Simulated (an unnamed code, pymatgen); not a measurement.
# VRuC₂: calculated diffraction lines

```cif
data_sample
_cell_length_a 2.98697
_cell_length_b 2.98697
_cell_length_c 4.27085
_cell_angle_alpha 90.0000
_cell_angle_beta 90.0000
_cell_angle_gamma 90.0000
_space_group_name_H-M_alt 'P4/mmm'
_space_group_IT_number 123
loop_
_space_group_symop_operation_xyz
  'x,y,z'
  '-x,-y,-z'
  '-y,x,z'
  'y,-x,-z'
  '-x,-y,z'
  'x,y,-z'
  'y,-x,z'
  '-y,x,-z'
  'x,-y,-z'
  '-x,y,z'
  '-y,-x,-z'
  'y,x,z'
  '-x,y,-z'
  'x,-y,z'
  'y,x,-z'
  '-y,-x,z'
loop_
_atom_site_label
_atom_site_type_symbol
_atom_site_fract_x
_atom_site_fract_y
_atom_site_fract_z
_atom_site_occupancy
  Ru1 Ru 0.000000 0.000000 0.000000 1
  V1 V 0.500000 0.500000 0.500000 1
  C1 C 0.500000 0.500000 0.000000 1
  C2 C 0.000000 0.000000 0.500000 1
```

A made-up structure: cell and coordinates come from a PBE relaxation of a made-up starting structure.

Q: Which lines appear with X-rays of λ = 0.8266 Å between 0° and 65°, and how strong are they (the 25 strongest lines; isotropic B of 0.42 Å² (Ru), 0.51 Å² (V) and 0.79 Å² (C))?

```tsv
2θ (°)	d (Å)	I	hkl
11.107	4.2709	16.0	001
15.907	2.9870	13.5	100
19.442	2.4477	100.0	101
22.319	2.1354	28.4	002
22.569	2.1121	54.9	110
25.219	1.8932	8.1	111
27.527	1.7372	6.4	102
31.951	1.5017	35.3	112
32.131	1.4935	17.3	200
34.095	1.4098	3.4	201
36.046	1.3358	2.8	210
37.520	1.2851	13.4	103
37.832	1.2749	26.0	211
39.474	1.2239	16.4	202
42.809	1.1325	3.1	212
45.547	1.0677	2.4	004
46.079	1.0561	4.5	220
50.210	0.9741	8.6	213
50.458	0.9697	4.2	301
51.410	0.9529	5.8	114
51.775	0.9466	5.6	222
51.896	0.9446	5.6	310
56.828	0.8686	3.9	204
57.169	0.8638	7.5	312
61.087	0.8133	3.9	321
```

The strongest lines are 101 at 19.44°, 110 at 22.57° and 112 at 31.95°. Calculated with pymatgen: kinematic powder X-ray diffraction, neutral independent atoms without anomalous dispersion, Lorentz-polarisation factor of an unpolarised beam without monochromator.

Intensity goes as |F|² × multiplicity × Lorentz-polarisation factor, with F = Σ f exp(−B s²) × Σ exp 2πi(hx + ky + lz) over the elements, s = sin θ/λ (f in electrons):

| hkl | s (Å⁻¹) | Ru: f·T × phase sum | V: f·T × phase sum | C: f·T × phase sum | abs F | m | LP | I |
| --- | --- | --- | --- | --- | --- | --- | --- | --- |
| 101 | 0.204 | 34.14 × (1.00) | 16.51 × (1.00) | 3.39 × (-2.00) | 43.9 | 8 | 67.2 | 100.0 |
| 202 | 0.409 | 23.93 × (1.00) | 10.51 × (1.00) | 1.68 × (2.00) | 37.8 | 8 | 14.9 | 16.4 |
| 100 | 0.167 | 36.37 × (1.00) | 17.83 × (-1.00) | 3.95 × (0.00) | 18.5 | 4 | 101.5 | 13.5 |

For 101, |F| is 76 % of what all atoms in phase would give; for 100 it is 30 %.

Q: Which lines appear with neutrons of λ = 2.41 Å between 10° and 90°, and how strong are they (lines of intensity 0.1 or more; no thermal factor)?

```csv
2θ (°),d (Å),I,hkl
32.777,4.2709,24.2,001
47.584,2.9870,24.8,100
58.983,2.4477,28.1,101
68.706,2.1354,50.8,002
69.573,2.1121,100.0,110
79.059,1.8932,23.6,111
87.842,1.7372,21.3,102
```

The strongest lines are 110 at 69.57°, 002 at 68.71° and 101 at 58.98°. These are simulated lines (pymatgen; kinematic powder neutron diffraction, constant wavelength, bound coherent scattering lengths of natural elements, Lorentz factor 1/(sin² θ cos θ), nuclear scattering alone).

Scattering powers: Ru Z = 44, b = 7.03 fm, V Z = 23, b = -0.3824 fm and C Z = 6, b = 6.646 fm. V scatters neutrons with a negative length.

What the underlying runs cost (VRuC2), all on 4 threads of Arm Neoverse V2, shared host:

| program | run | level | atoms | k-mesh | cutoff | wall time |
| --- | --- | --- | --- | --- | --- | --- |
| pymatgen | X-ray powder pattern | – | – | – | – | 1.1 s |
| pymatgen | neutron powder pattern | – | – | – | – | 1.1 s |
| unnamed code | cell relaxation | PBE, spin-polarised | 4 | 9×9×7 | 420 eV | 13 s |

[Logs are printed without paths, hosts, clocks, repeated set-up lines and the standing remarks that a program may print on its own settings, such as how far it seeks lower states.]

[A formula made up here can match a known compound.]
